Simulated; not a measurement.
# I on Au(110): change of the work function, part 2 of 5

Aim: the work function of Au(110) at several coverages of I (top site), and the dipole that each adsorbate carries.

Plane-wave DFT, PBE, built-in PAW.

So far, work function, upper face (eV): step 2 (the clean slab) 4.99.

### 3. Adsorbate added, k-mesh 4×5×1, coverage 0.25 ML

System of this step: Au20I (I/Au(110)). The cell holds 21 atoms: 20 Au and 1 I. Its edges and angles: a = 8.160 Å, b = 5.770 Å, c = 26.821 Å, α = 90.0°, β = 90.0°, γ = 90.0°. Vacuum lies along c.

The clean slab as it ended is repeated in the plane and the adsorbate is set on one face; the cell's size fixes the coverage, and the k-mesh shrinks with it to keep the sampling density about even. Adsorbate and upper layers relax, since the dipole depends on the height.

The input, input.yaml:

```yaml
crystal:
  lattice:
    - [8.16, 0.0, 0.0]
    - [0.0, 5.7699913344, 0.0]
    - [0.0, 0.0, 26.8210675705]
  atoms:
    - { symbol: Au, position: [0.0, 0.0, 0.3355571129] }
    - { symbol: Au, position: [0.25, 0.25, 0.3893393805] }
    - { symbol: Au, position: [0.0, 0.0, 0.4467297552] }
    - { symbol: Au, position: [0.25, 0.25, 0.5058983373] }
    - { symbol: Au, position: [0.0, 0.0, 0.55678498] }
    - { symbol: Au, position: [0.0, 0.5, 0.3355571129] }
    - { symbol: Au, position: [0.25, 0.75, 0.3893393805] }
    - { symbol: Au, position: [0.0, 0.5, 0.4467297552] }
    - { symbol: Au, position: [0.25, 0.75, 0.5058983373] }
    - { symbol: Au, position: [0.0, 0.5, 0.55678498] }
    - { symbol: Au, position: [0.5, 0.0, 0.3355571129] }
    - { symbol: Au, position: [0.75, 0.25, 0.3893393805] }
    - { symbol: Au, position: [0.5, 0.0, 0.4467297552] }
    - { symbol: Au, position: [0.75, 0.25, 0.5058983373] }
    - { symbol: Au, position: [0.5, 0.0, 0.55678498] }
    - { symbol: Au, position: [0.5, 0.5, 0.3355571129] }
    - { symbol: Au, position: [0.75, 0.75, 0.3893393805] }
    - { symbol: Au, position: [0.5, 0.5, 0.4467297552] }
    - { symbol: Au, position: [0.75, 0.75, 0.5058983373] }
    - { symbol: Au, position: [0.5, 0.5, 0.55678498] }
    - { symbol: I, position: [0.0, 0.0, 0.6644428871] }
kpoints:
  mp_grid: { grid: [4, 5, 1] }
hamiltonian:
  xc: pbe
scf:
  occupations: { method: fermi_dirac, width: 0.1 }
  convergence: { dr2_threshold: 1.0e-08 }
efield:
  axis: 3
  dipole_correction: true
  ramp_position: 0.97
  ramp_width: 0.06
relax:
  f_tol: 0.02
  max_steps: 60
  constraints: [{ sites: [0, 1, 5, 6, 10, 11, 15, 16] }]
output:
  bader: true
  dos: { projected: true, e_range: [-8, 4] }
  write_potential: true
  write_density: true
  volumetric_format: npy
  elf: true
```

Run with:

```console
dft run input.yaml --threads 4 --pin off --max-ram 12288MiB --backend cpu --events-out ev --progress --plain --runs-dir out
```

Numbers of over 12 decimals in the logs are rounded to 6 here.

The program printed:

```text
[...]
Crystal: 21 atoms, lattice volume = 1262.820 Å³
Basis set: ecut = 420 eV, 24713 PW (Γ), exchange–correlation on 120×80×360 points (8 copies of the dense FFT grid, shifted against one another)
Bands: 239, of which v1, the nominal top of the filled ones, is band 199 counted from 1 (198 counted from 0)
Symmetry: 4 space group operations
[...]
k-points: 9 of 20
[...]
SCF iter   1: F=—  HF=-270494.629698 eV  |F-HF|=—  |Δ(HF+E_count)|=         —  Δρ=2.51e-3  dr2=9.56e-1  ethr=1.77e-3  p=-0.215 e·Å  D=-3.08e-2 V/Å  ΔV_dip=0.83 eV  dr2_dipole=3.55e-2  V_vac-E_F(+/−)=5.47/4.64 eV  ⟨swp⟩=8.6  Hψ=9202  notcnv=0  defer=140
[...]
SCF iter  10: F=-270494.592740 eV  HF=-270494.592739 eV  |F-HF|=1.72e-8  |Δ(HF+E_count)|=   4.26e-8  Δρ=2.93e-7  dr2=1.55e-9  ethr=2.52e-12  p=-0.263 e·Å  D=-3.77e-2 V/Å  ΔV_dip=1.01 eV  dr2_dipole=4.20e-11  V_vac-E_F(+/−)=6.02/5.01 eV  ⟨swp⟩=19.8  Hψ=17493  notcnv=0
SCF 1 converged in 10 iterations: F = -270494.592740 eV  dr2 = 1.55e-9
[...]
relax step   1: F+E_penalty+E_count = -270494.59273951 eV  Δ(F+E_penalty+E_count) = +0.000e0 eV  max|allowed force component| = 1.215e0 eV/Å  Δτ_max = 0.0000 Å  (10 SCF iters, accepted)
[...]
SCF iter   9: F=-270494.776838 eV  HF=-270494.776838 eV  |F-HF|=3.13e-8  |Δ(HF+E_count)|=   1.36e-7  Δρ=4.99e-7  dr2=2.84e-9  ethr=2.52e-12  p=-0.196 e·Å  D=-2.81e-2 V/Å  ΔV_dip=0.75 eV  dr2_dipole=1.47e-13  V_vac-E_F(+/−)=5.77/5.02 eV  ⟨swp⟩=16.7  Hψ=16866  notcnv=0
SCF 2 converged in 9 iterations: F = -270494.776838 eV  dr2 = 2.84e-9
[...]
relax step   2: F+E_penalty+E_count = -270494.77683838 eV  Δ(F+E_penalty+E_count) = -1.841e-1 eV  max|allowed force component| = 7.237e-1 eV/Å  Δτ_max = 0.1373 Å  (9 SCF iters, accepted)
SCF iter   1: F=—  HF=-270494.795902 eV  |F-HF|=—  |Δ(HF+E_count)|=         —  Δρ=2.04e-3  dr2=1.91e-1  ethr=3.73e-4  p=-0.196 e·Å  D=-2.81e-2 V/Å  ΔV_dip=0.75 eV  dr2_dipole=5.93e-2  V_vac-E_F(+/−)=5.74/4.99 eV  ⟨swp⟩=4.0  Hψ=4449  notcnv=0  defer=220
[...]
SCF iter   9: F=-270494.772378 eV  HF=-270494.772378 eV  |F-HF|=1.98e-8  |Δ(HF+E_count)|=   8.99e-8  Δρ=3.96e-7  dr2=2.94e-9  ethr=2.52e-12  p=-0.136 e·Å  D=-1.95e-2 V/Å  ΔV_dip=0.52 eV  dr2_dipole=1.83e-10  V_vac-E_F(+/−)=5.54/5.01 eV  ⟨swp⟩=15.9  Hψ=16143  notcnv=0
SCF 3 converged in 9 iterations: F = -270494.772378 eV  dr2 = 2.94e-9
relax step   3: F+E_penalty+E_count = -270494.77237790 eV  Δ(F+E_penalty+E_count) = +4.460e-3 eV  max|allowed force component| = 9.466e-1 eV/Å  Δτ_max = 0.1304 Å  (9 SCF iters, rejected (line search))
[...]
relax step   4: F+E_penalty+E_count = -270494.81410784 eV  Δ(F+E_penalty+E_count) = -3.727e-2 eV  max|allowed force component| = 1.567e-1 eV/Å  Δτ_max = 0.0557 Å  (8 SCF iters, accepted)
SCF iter   1: F=—  HF=-270494.817079 eV  |F-HF|=—  |Δ(HF+E_count)|=         —  Δρ=2.63e-4  dr2=2.59e-3  ethr=7.88e-6  p=-0.177 e·Å  D=-2.53e-2 V/Å  ΔV_dip=0.68 eV  dr2_dipole=8.68e-4  V_vac-E_F(+/−)=5.69/5.02 eV  ⟨swp⟩=2.0  Hψ=3715  notcnv=0  defer=215
[...]
SCF iter   7: F=-270494.815917 eV  HF=-270494.815917 eV  |F-HF|=1.77e-8  |Δ(HF+E_count)|=   4.19e-8  Δρ=2.75e-7  dr2=1.15e-9  ethr=2.52e-12  p=-0.170 e·Å  D=-2.44e-2 V/Å  ΔV_dip=0.65 eV  dr2_dipole=4.06e-11  V_vac-E_F(+/−)=5.67/5.02 eV  ⟨swp⟩=14.0  Hψ=15511  notcnv=0
SCF 5 converged in 7 iterations: F = -270494.815917 eV  dr2 = 1.15e-9
relax step   5: F+E_penalty+E_count = -270494.81591687 eV  Δ(F+E_penalty+E_count) = -1.809e-3 eV  max|allowed force component| = 7.527e-3 eV/Å  Δτ_max = 0.0107 Å  (7 SCF iters, accepted)
NSCF: frozen V_eff on 9 k-points
[...]
SCF converged after 7 iterations
Free energy (F): -270494.815917 eV
[...]
Internal energy: -270494.598726 eV  (E = F + TS)
E sigma→0 (E₀):  -270494.707321 eV
Entropy (-TS):   -0.217191 eV (-10.342 meV/atom)
Fermi energy:    1.952464 eV
Dipole field:    D = -0.024395 V/Å  (p = -0.170247 e·Å, saw-weighted, corrected)
Work function:   Φ+ = 5.6742 eV   Φ− = 5.0199 eV
[...]
--- Forces (eV/Å), atoms counted from 1 ---
  atom   1  Au     0.00000000     0.00000000     0.30060307
  atom   2  Au    -0.08377131    -0.01731725    -0.20117676
  atom   3  Au     0.00000000     0.00000000     0.00329515
  atom   4  Au    -0.00037471    -0.00084018    -0.00027136
  atom   5  Au     0.00000000    -0.00000000    -0.00752746
  atom   6  Au     0.00000000     0.00000000     0.20230123
  atom   7  Au    -0.08377131     0.01731725    -0.20117676
  atom   8  Au     0.00000000     0.00000000     0.00007509
  atom   9  Au    -0.00037471     0.00084018    -0.00027136
  atom  10  Au     0.00000000    -0.00000000    -0.00023621
  atom  11  Au     0.00000000     0.00000000     0.19163314
  atom  12  Au     0.08377131    -0.01731725    -0.20117676
  atom  13  Au     0.00000000     0.00000000     0.00003765
  atom  14  Au     0.00037471    -0.00084018    -0.00027136
  atom  15  Au     0.00000000     0.00000000     0.00293374
  atom  16  Au     0.00000000     0.00000000     0.10592508
  atom  17  Au     0.08377131     0.01731725    -0.20117676
  atom  18  Au     0.00000000    -0.00000000    -0.00231896
  atom  19  Au     0.00037471     0.00084018    -0.00027136
  atom  20  Au     0.00000000     0.00000000     0.00491530
  atom  21  I      0.00000000     0.00000000     0.00416135
  max |Σ_I F_I| component: 5.70e-6 eV/Å
--- Band table (eV; the first three rows and the last of 9) ---
  k-point 0: bands = [... 195 lower, 1.2050, 2.1065, 2.1361, 2.1781, 2.4931, 2.6177, 2.6452, 2.7959, ... 36 higher]
  k-point 1: bands = [... 195 lower, 0.9448, 1.3044, 1.4196, 1.7402, 1.9962, 2.5681, 2.7041, 2.8660, ... 36 higher]
  k-point 2: bands = [... 195 lower, 0.9829, 1.1736, 1.2865, 1.5153, 1.7732, 2.0424, 2.2189, 2.7706, ... 36 higher]
  k-point 8: bands = [... 195 lower, 1.0747, 1.0890, 1.6623, 2.0558, 2.4781, 2.8229, 3.1045, 3.1089, ... 36 higher]
--- Relaxed structure (5 steps of the walk, 4 accepted, 0 SCFs on fresh bases) ---
  F+E_penalty+E_count = -270494.81591687 eV   max|allowed force component| = 7.527e-3 eV/Å
  atoms:
    - { symbol: Au, position: [0.0, 0.0, 0.335557] }
    - { symbol: Au, position: [0.25, 0.250000, 0.389339] }
    - { symbol: Au, position: [0.0, 9.080384391442591e-19, 0.450249] }
    - { symbol: Au, position: [0.249414, 0.251102, 0.505483] }
    - { symbol: Au, position: [0.0, 9.788550001588889e-19, 0.560578] }
    - { symbol: Au, position: [0.0, 0.500000, 0.335557] }
    - { symbol: Au, position: [0.25, 0.750000, 0.389339] }
    - { symbol: Au, position: [0.0, 0.500000, 0.448003] }
    - { symbol: Au, position: [0.249414, 0.748898, 0.505483] }
    - { symbol: Au, position: [0.0, 0.500000, 0.558894] }
    - { symbol: Au, position: [0.5, 0.0, 0.335557] }
    - { symbol: Au, position: [0.75, 0.250000, 0.389339] }
    - { symbol: Au, position: [0.5, 0, 0.446513] }
    - { symbol: Au, position: [0.750586, 0.251102, 0.505483] }
    - { symbol: Au, position: [0.5, -1.985757047336175e-19, 0.556015] }
    - { symbol: Au, position: [0.5, 0.500000, 0.335557] }
    - { symbol: Au, position: [0.75, 0.750000, 0.389339] }
    - { symbol: Au, position: [0.5, 0.500000, 0.446216] }
    - { symbol: Au, position: [0.750586, 0.748898, 0.505483] }
    - { symbol: Au, position: [0.5, 0.500000, 0.556124] }
    - { symbol: I, position: [0.0, -1.653822176926874e-18, 0.658034] }
--- Bader charges: 21 sites ---
  site symbol  charge [e]  shift [e]
     0     Au     -0.0408     0.0000
     1     Au      0.0216     0.0000
     2     Au      0.0091     0.0000
     3     Au      0.0233     0.0000
     4     Au     -0.0095     0.0006
     5     Au     -0.0445     0.0000
     6     Au      0.0216     0.0000
     7     Au      0.0302     0.0000
     8     Au      0.0234     0.0000
     9     Au      0.0519     0.0000
    10     Au     -0.0268     0.0000
    11     Au      0.0216     0.0000
    12     Au      0.0344     0.0000
    13     Au      0.0234     0.0000
    14     Au     -0.0013     0.0000
    15     Au     -0.0414     0.0000
    16     Au      0.0216     0.0000
    17     Au      0.0289     0.0000
    18     Au      0.0233     0.0000
    19     Au     -0.0116     0.0000
    20      I     -0.1584     0.0006
  estimated error of the sums over rays = 3.2e-4 e
```

The job ended after 11 min (4 threads of Arm Neoverse V1, shared host; peak memory 6.6 GiB; 41 min of CPU time).

Relaxation path:

| step | energy less that of the first step (eV) | largest force component (eV/Å) |
| --- | --- | --- |
| 1 | 0.0000 | 1.2149 |
| 2 | -0.1841 | 0.7237 |
| 3 | -0.1796 | 0.9466 |
| 4 | -0.2214 | 0.1567 |
| 5 | -0.2232 | 0.0075 |

Relaxation step 3 was tried and not accepted.

The run keeps the 4 symmetry operations that it works with, so distortions that break them were not tested.

The atoms that moved most (Å):

```
atom     dx     dy      dz  length
 I21  0.000  0.000  -0.172   0.172
 Au5  0.000  0.000   0.102   0.102
 Au3  0.000  0.000   0.094   0.094
Au10  0.000  0.000   0.057   0.057
 Au8  0.000  0.000   0.034   0.034
Au15  0.000  0.000  -0.021   0.021
Au20  0.000  0.000  -0.018   0.018
Au18  0.000  0.000  -0.014   0.014
```

Final coordinates:

```xyz
21
Lattice="8.1600 0.0000 0.0000 0.0000 5.7700 0.0000 0.0000 0.0000 26.8211" Properties=species:S:1:pos:R:3
Au    0.0000    0.0000    9.0000
Au    2.0400    1.4425   10.4425
Au    0.0000    0.0000   12.0762
Au    2.0352    1.4489   13.5576
Au    0.0000    0.0000   15.0353
Au    0.0000    2.8850    9.0000
Au    2.0400    4.3275   10.4425
Au    0.0000    2.8850   12.0159
Au    2.0352    4.3211   13.5576
Au    0.0000    2.8850   14.9901
Au    4.0800    0.0000    9.0000
Au    6.1200    1.4425   10.4425
Au    4.0800    0.0000   11.9760
Au    6.1248    1.4489   13.5576
Au    4.0800    0.0000   14.9129
Au    4.0800    2.8850    9.0000
Au    6.1200    4.3275   10.4425
Au    4.0800    2.8850   11.9680
Au    6.1248    4.3211   13.5576
Au    4.0800    2.8850   14.9158
I     0.0000    0.0000   17.6492
```

Numbers from this step:

- energy at zero smearing: -270494.7073 eV
- work function, upper face: 5.674 eV
- work function, lower face: 5.020 eV
- dipole along the normal: -0.1702 e·Å
- step between the vacuum levels: 0.6543 eV

Running mean over 1.442 Å of the planar mean; the ramp of the sawtooth is left out. The electron's electrostatic potential energy less the Fermi level by z:

```
z (Å)  electron's electrostatic potential energy less the Fermi level (eV)
    4                                                                 5.02
    5                                                                 5.02
    6                                                                 5.00
    7                                                                 4.74
    8                                                                0.709
    9                                                                -7.04
   10                                                                -8.29
   11                                                                -7.55
   12                                                                -7.83
   13                                                                -7.73
   14                                                                -8.64
   15                                                                -7.04
   16                                                                0.925
   17                                                                 3.87
   18                                                                 3.99
   19                                                                 5.15
   20                                                                 5.65
   21                                                                 5.67
   22                                                                 5.67
   23                                                                 5.67
```

The density of states has structure finer than the step of the table below, so its rows give means over 0.5 eV, whole bins alone (the curve runs from -8 to 1.98 eV). Peaks (eV: height): -4.78: 78.8, -4.51: 82.1, -3.91: 83.7, -3.55: 67.4, -3.13: 67.9, -2.95: 71.0, -1.95: 70.3.

Density of states against energy, zero at the Fermi level; means over each step:

energy (eV), density of states (states/eV a cell) and a bar:
```
     -7.5        2.2 
     -7.0        5.2 ##
     -6.5       11.7 #####
     -6.0       26.2 ##############
     -5.5       31.8 #################
     -5.0       39.4 #####################
     -4.5       43.9 ########################
     -4.0       50.6 ############################
     -3.5       42.3 #######################
     -3.0       50.2 ###########################
     -2.5       47.0 #########################
     -2.0       54.9 ##############################
     -1.5       17.6 #########
     -1.0        9.4 ####
     -0.5        8.0 ###
      0.0        6.6 ###
      0.5        7.2 ###
      1.0        7.3 ###
      1.5        6.2 ##
```

Projected DOS per atom over height of the atomic layer and energy from the Fermi level. Layers: Au4 Au4 Au4 Au4 Au4 I from below.

Values in states/eV, 22 rows by 6 columns, each cell a mean:
```
0.23 0.25 0.17 0.24 0.24 0.16
0.28 0.23 0.23 0.22 0.28 0.16
0.29 0.23 0.19 0.22 0.28 0.16
0.31 0.28 0.33 0.27 0.28 0.23
0.27 0.24 0.25 0.23 0.23 0.61
0.34 0.24 0.25 0.25 0.35 1.73
0.28 0.21 0.21 0.22 0.36 4.57
0.59 0.46 0.54 0.54 0.72 1.50
2.95 2.28 2.15 2.16 2.46 0.39
3.78 2.25 1.50 2.29 3.07 0.50
3.05 2.03 2.07 2.08 2.56 0.58
2.78 1.74 2.30 1.66 2.66 0.60
2.81 2.07 2.44 2.14 2.88 0.54
2.03 2.01 2.39 1.99 2.36 0.50
2.14 3.15 2.00 2.82 2.32 0.26
1.07 2.09 1.41 2.13 1.49 0.09
0.95 2.09 2.04 1.99 0.99 0.07
0.59 1.44 2.34 1.63 0.78 0.05
0.26 0.84 1.04 0.93 0.34 0.03
0.18 0.44 0.43 0.47 0.21 0.02
0.04 0.13 0.19 0.15 0.05 0.01
0.04 0.13 0.21 0.14 0.05 0.01
```
Columns: height of the atomic layer (Å) from 9 to 17.6 (not evenly spaced); rows upwards: energy from the Fermi level (eV) from -7.96 to 1.95.

ELF in the ca plane at fractional y = 0.000, with atoms of Au and I within 0.2 Å of it. It is the smooth field of the valence electrons, not physical close to the nuclei.

Ten even steps from '0' (0.00) to '9' (0.81), each cell a mean:
```
57876322467764223678644653257873100000000000
46664322356653223566534776678863100000000000
34433222234432222344323688899863100000000000
22222222222222222222222489999742000000000000
11112222211112222111100257887531000000000000
01112222211112222211000013554310000000000000
11222222211112222221100000112100000000000000
23332222223222222233221000000000000000000000
45553222345532223455432100000000000000000000
56765322467753224677642100000000000000000000
67876423578864235788643100000000000000000000
57876322568763235687643100000000000000000000
46664322356642224566532100000000000000000000
34433222234332222344321000000000000000000000
22222222222222222222210000000000000000000000
01112222211112222211000001333210000000000000
01112222211112222111000136776421000000000000
11222222211122222211111379998641000000000000
23332222223322222233323689999852100000000000
45553222245542222455434777789863100000000000
56765322367763223577644664468873100000000000
67976422468874324688744652447873100000000000
```
Columns run along c (16.0 Å, from fractional 0.31 to 0.91 of the cell), rows up along a (8.2 Å). Atoms in or near the plane, at fractional coordinates: Au at (0.34, 0.00), Au at (0.45, 0.00), Au at (0.56, 0.00), Au at (0.34, 0.50), Au at (0.45, 0.50), Au at (0.56, 0.50), I at (0.66, 0.00).

Electrostatic potential energy in the ca plane at fractional y = 0.000, with atoms of Au and I within 0.2 Å of it. With pseudopotentials it is smooth inside the atoms' cores, unlike the true potential.

Ten even steps from '0' (-47 eV) to '9' (8 eV), each cell a mean:
```
30002798610006886100058659975899999999999999
63126899741147998521478866657899999999999999
87778999987789999877899987678999999999999999
99999999999999999999999999999999999999999999
99999999999999999999999999999999999999999999
99999999999999999999999999999999999999999999
99999999999999999999999999999999999999999999
98889999988899999888999999999999999999999999
85457999854478998644789999999999999999999999
51004898510037986100379999999999999999999999
30002798300016884000169999999999999999999999
30002798400027885000279999999999999999999999
63126899731258997312589999999999999999999999
87778999877789998877899999999999999999999999
99999999999999999999999999999999999999999999
99999999999999999999999999999999999999999999
99999999999999999999999999999999999999999999
99999999999999999999999999999999999999999999
98889999988889999888999998889999999999999999
85457999864468998644689875567999999999999999
51004899620026897200168757866899999999999999
30002798500005885000047669985799999999999999
```
Columns run along c (16.0 Å, from fractional 0.31 to 0.91 of the cell; values clipped at the 3rd and 97th percentile), rows up along a (8.2 Å). Atoms in or near the plane, at fractional coordinates: Au at (0.34, 0.00), Au at (0.45, 0.00), Au at (0.56, 0.00), Au at (0.34, 0.50), Au at (0.45, 0.50), Au at (0.56, 0.50), I at (0.66, 0.00).

Valence density in the ca plane at fractional y = 0.000, with atoms of Au and I within 0.2 Å of it. It is the smooth field of the valence electrons, not physical close to the nuclei.

Ten steps, logarithmic in the rise over the least value, from '0' (0 e/Å³) to '9' (17 e/Å³), each cell a mean:
```
58986312478874224789743358974210000000000000
36764211356753112567532235643100000000000000
13332111123322111233211123322100000000000000
01111111111111111111100011111000000000000000
00011121111111111110000000000000000000000000
00011121110011121100000000000000000000000000
00111111111111111110000000000000000000000000
12221111122211111222100000000000000000000000
24553211245532112455310000000000000000000000
57875212478863124788631000000000000000000000
68986312589973225899741000000000000000000000
58986312579863225798631000000000000000000000
36764212367642123676420000000000000000000000
13332111233321112333210000000000000000000000
01111111111111111111000000000000000000000000
00011121111111111110000000000000000000000000
00011121110011121100000000000000000000000000
00111111111111111111000001110000000000000000
12222111122221111222111112221000000000000000
24553211245542112455421234432100000000000000
57875211368863223688642347863200000000000000
68986312479974224799853369984210000000000000
```
Columns run along c (16.0 Å, from fractional 0.31 to 0.91 of the cell), rows up along a (8.2 Å). Atoms in or near the plane, at fractional coordinates: Au at (0.34, 0.00), Au at (0.45, 0.00), Au at (0.56, 0.00), Au at (0.34, 0.50), Au at (0.45, 0.50), Au at (0.56, 0.50), I at (0.66, 0.00).

The relaxation took 5 steps and lowered the energy by 0.22 eV; the largest force on the free atoms ends at 0.0075 eV/Å.

By hand: a sheet of dipoles makes a step −p/(ε₀A) in the electron's potential. With e/ε₀ = 180.95 V·Å, p = -0.1702 e·Å and A = 47.08 Å², that is −180.95 × (-0.1702) / 47.08 = +0.654 eV, and the two vacuum levels of the run differ by +0.654 eV.

The covered face has 5.67 eV, +0.68 eV against the clean one; the bare back face has moved by +0.01 eV, a measure of how thin the slab is.

[end of part 2 of 5]

[Logs are printed without paths, hosts, clocks, repeated set-up lines and the standing remarks that a program may print on its own settings, such as how far it seeks lower states.]

[Hosts, paths, dates, database ids (printed as entryN), source tags and the programs' standing remarks are cut or masked in the printed files.]

[Maps of the electrostatic potential energy from the program leave out the sawtooth potential of an applied field or a dipole correction, so their vacuum need not be flat; planar profiles and work functions include it.]
